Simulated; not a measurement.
Computed results, one entry a study.

```cif
data_mgga2se2br2
_symmetry_space_group_name_H-M 'P 1'
_symmetry_Int_Tables_number 1
_cell_length_a 3.7873
_cell_length_b 3.7873
_cell_length_c 29.1025
_cell_angle_alpha 90.000
_cell_angle_beta 90.000
_cell_angle_gamma 120.000
_cell_volume 361.51
loop_
_atom_site_label
_atom_site_type_symbol
_atom_site_fract_x
_atom_site_fract_y
_atom_site_fract_z
_atom_site_occupancy
Br1 Br 0.66667 0.33333 0.30925 1
Mg2 Mg 0.00000 0.00000 0.36178 1
Br3 Br 0.33333 0.66667 0.41413 1
Se4 Se 0.66667 0.33333 0.52617 1
Ga5 Ga 0.33333 0.66667 0.56641 1
Ga6 Ga 0.33333 0.66667 0.65043 1
Se7 Se 0.66667 0.33333 0.69075 1
_calc_subject 'Stack of 1T-MgBr2 under Ga2Se2, shifted by a third of the diagonal in a perpendicular field'
_calc_method 'plane-wave DFT, PBE-D3(BJ), built-in PAW (and 1 further level or step)'
_calc_program 'unnamed code'
_calc_settings_of_one_run 'cutoff 420 eV, 12×12×1 k-mesh, smearing width 0.02585 eV, 2 layers, stack of 1T-MgBr2 under Ga2Se2, shifted by a third of the diagonal'
_calc_cost '9 runs, 7.1 min in all on 4 threads of Arm Neoverse V1, shared host (the runs of this entry)'
_calc_notes 'The program’s warnings: xc potential rough in thin density. Semilocal functionals give gaps that are too small, and excitons are not included. Spin-orbit coupling is left out.'
_calc_gap_without_field '1.91 eV'
_calc_ionisation_energy_upper_face '5.75 eV'
_calc_electron_affinity_upper_face '3.84 eV'
_calc_step_between_the_vacuum_levels '0.0902 eV'
_calc_equivalent_conductor_thickness_atoms_held '11.1 Å'
```

[Logs are printed without paths, hosts, clocks, repeated set-up lines and the standing remarks that a program may print on its own settings, such as how far it seeks lower states.]

[Hosts, paths, dates, database ids (printed as entryN), source tags and the programs' standing remarks are cut or masked in the printed files.]

[Maps of the electrostatic potential energy from the program leave out the sawtooth potential of an applied field or a dipole correction, so their vacuum need not be flat; planar profiles and work functions include it.]
